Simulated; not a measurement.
# Calculated records

**Ge(100) slab, H on both faces (128 atoms): geometry optimisation**

The cell holds 128 atoms: 64 Ge and 64 H. Its edges and angles: a = 16.003 Å, b = 16.003 Å, c = 18.010 Å, α = 90.0°, β = 90.0°, γ = 90.0°. It derives from Ge (diamond-structure). diamond-structure Ge (a = 5.658 A), (100) slab of 4 atomic planes, 4 x 4 surface cells, H on the broken bonds of both faces, 12 A of vacuum; displaced by a Gaussian of 0.02 A; then relaxed. Regions: slab, 64 atoms (64 Ge); hydrogen, 64 atoms (64 H). Vacuum lies along c.

| Property | Result |
| --- | --- |
| method | Kohn-Sham DFT, PBE, PAW (set soft_2), plane waves |
| program | unnamed code |
| settings of one run | cutoff 420 eV, 1×1×1 k-mesh, fixed occupations |
| cost | 4 runs, 12 min in all on 8 threads of Arm Neoverse V2, shared host (the runs of this entry) |
| notes | One k-point samples the zone, so gaps and level spacings can miss the band edges. The program’s warnings: xc potential rough in thin density. Only the Γ point is sampled, in a cell whose shortest periodic width is 16 Å. |
| energy change in the relaxation | -28.85 meV/atom |
| r.m.s. displacement | 0.58 Å |
| largest displacement | 1.13 Å |
| free energy per atom | -2155.2679 eV/atom |
| r.m.s. force component | 0.00693 eV/Å |
| spacing of highest filled and lowest empty level | 1.989 eV |
| potential in mid-vacuum, over the Fermi level | 5.004 eV |
| wall time of the 3 DFT runs | 12 min |

Relaxation lowers the energy by 28.9 meV/atom and moves atoms by 0.58 Å r.m.s.; the r.m.s. force component goes from 0.39 to 0.0069 eV/Å, and the gap from 1.76 to 1.99 eV. By the final cutoffs no bond was broken or made. From the first step to the last the energy fell by 3.693 eV, and the largest move was 1.13 Å (H125).

[Hosts, paths, dates, database ids (printed as entryN), source tags and the programs' standing remarks are cut or masked in the printed files.]
